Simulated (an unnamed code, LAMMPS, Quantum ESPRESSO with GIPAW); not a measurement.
# What 29Si NMR sees in a model borosilicate glass

The model is a borosilicate glass of 29 atoms, Si3B2Li10O14, relaxed by DFT.

```
Si B Li O
1.0
     6.66137    0.00000    0.00000
     0.00000    6.66137    0.00000
     0.00000    0.00000    6.66137
Si B Li O
3 2 10 14
Direct
  0.07450 0.34007 0.30674
  0.38261 0.56887 0.99437
  0.74385 0.95421 0.68149
  0.65178 0.31463 0.17741
  0.42190 0.02756 0.96208
  0.19106 0.94749 0.19405
  0.02731 0.63154 0.74298
  0.68234 0.85632 0.16195
  0.94657 0.09881 0.95499
  0.11495 0.30262 0.69721
  0.76863 0.58446 0.44086
  0.22569 0.98817 0.66766
  0.62789 0.32373 0.74697
  0.48851 0.11648 0.39887
  0.36383 0.53032 0.47787
  0.40955 0.80593 0.06246
  0.56092 0.11425 0.11499
  0.50643 0.01914 0.75330
  0.22192 0.09421 0.94160
  0.03013 0.50217 0.48524
  0.30339 0.54463 0.76570
  0.58722 0.38251 0.37285
  0.85958 0.17047 0.69746
  0.85231 0.81416 0.85145
  0.19396 0.14447 0.40580
  0.70762 0.85812 0.45878
  0.60383 0.45889 0.01163
  0.22249 0.48042 0.15996
  0.87874 0.27396 0.17205
```

Atoms are numbered through the whole cell, in this order.

| atom | surroundings | further | mean bond (Å) | bridge angle (°) |
| --- | --- | --- | --- | --- |
| Si1 | Q2 | next 1 B, 1 Si | 1.653 | 152 |
| Si2 | Q3 | next 2 B, 1 Si | 1.642 | 143 |
| Si3 | Q1 | next 1 B | 1.654 | 128 |

Estimate the calculated NMR parameters of the sites listed (PBE; shieldings by GIPAW, field gradients by a separate PAW run).

Reference lines, from the same functional and files: 29Si: δ = (307.4 − σ) / 1.249, zero at TMS, fitted to 10 measured sites in Al2Si2O5(OH)4, Al2SiO5, BaSiO3, Li2Si2O5, LiAlSi2O6, Mg3Si4O10(OH)2, SiO2, SrLi2SiO4 and Zn4Si2O7(OH)2·H2O, with a scatter of 1.5 ppm (standard error over the points kept). Those crystals were relaxed in atoms and cell by the unnamed code on the PAW set used for this model (soft_2). The σ that goes into the line is σ_iso plus the shape term of a spherical sample, 7.6 ppm here. The silicon line rests on four-coordinate oxides alone.

σ_iso holds no macroscopic shape term. These nuclei have spin ½ and no quadrupolar coupling.

| atom | σ_iso (ppm) | span (ppm) | δ_iso (ppm) |
| --- | --- | --- | --- |
| Si1 | 409.8 | 71.8 | -88.1 |
| Si2 | 415.6 | 66.3 | -92.7 |
| Si3 | 387.8 | 102.7 | -70.5 |

The mean 29Si shift falls with the number of bridging anions, by 5 to 18 ppm per bridge from Q1 to Q3, the order on which Qn assignments rest, though with so few atoms angles weigh in as well. The shares of structural units belong to this one small cell, cooled at 50 K/ps, and are not those of a real glass. The cell's shape was held, which leaves principal stresses that differ by up to 5.6 GPa. The response used a single k-point, (¼, ¼, ¼). In tests on three oxide cells of about 25 atoms that left errors of 1 to 3.5 ppm on Si and Al, under 1 ppm on B, Li and H and 5 to 12 ppm on O (r.m.s., against a shifted 2×2×2 mesh); other nuclei were not tested. Spans missed by up to 10 ppm on Si and Al and by tens of ppm on O, so none are given for anions. The reference line of 29Si has a scatter of 1.5 ppm.

Wall times in the study that this comes from, which may hold more runs than are used here (PBE, Li10Si3B2O14, 29 atoms, k-mesh 1×1×1, cutoff 50 Ry), all on 4 MPI ranks of Arm Neoverse V2, shared host:

| program | run | wall time |
| --- | --- | --- |
| Quantum ESPRESSO's pw.x | SCF | 48 s |
| Quantum ESPRESSO's gipaw.x | NMR shieldings | 5.4 min |

Each time is that of one step. Some steps read the files of earlier runs, which need not all be listed here.

[Logs are printed without paths, hosts, clocks, repeated set-up lines and the standing remarks that a program may print on its own settings, such as how far it seeks lower states.]

[Hosts, paths, dates, database ids (printed as entryN), source tags and the programs' standing remarks are cut or masked in the printed files.]

[Where a shifted k mesh is named, it is that of the shielding runs; field gradients and relaxations by the unnamed code can have run on the unshifted mesh.]

[This study's Quantum ESPRESSO runs used a patched development version (8.0dev).]
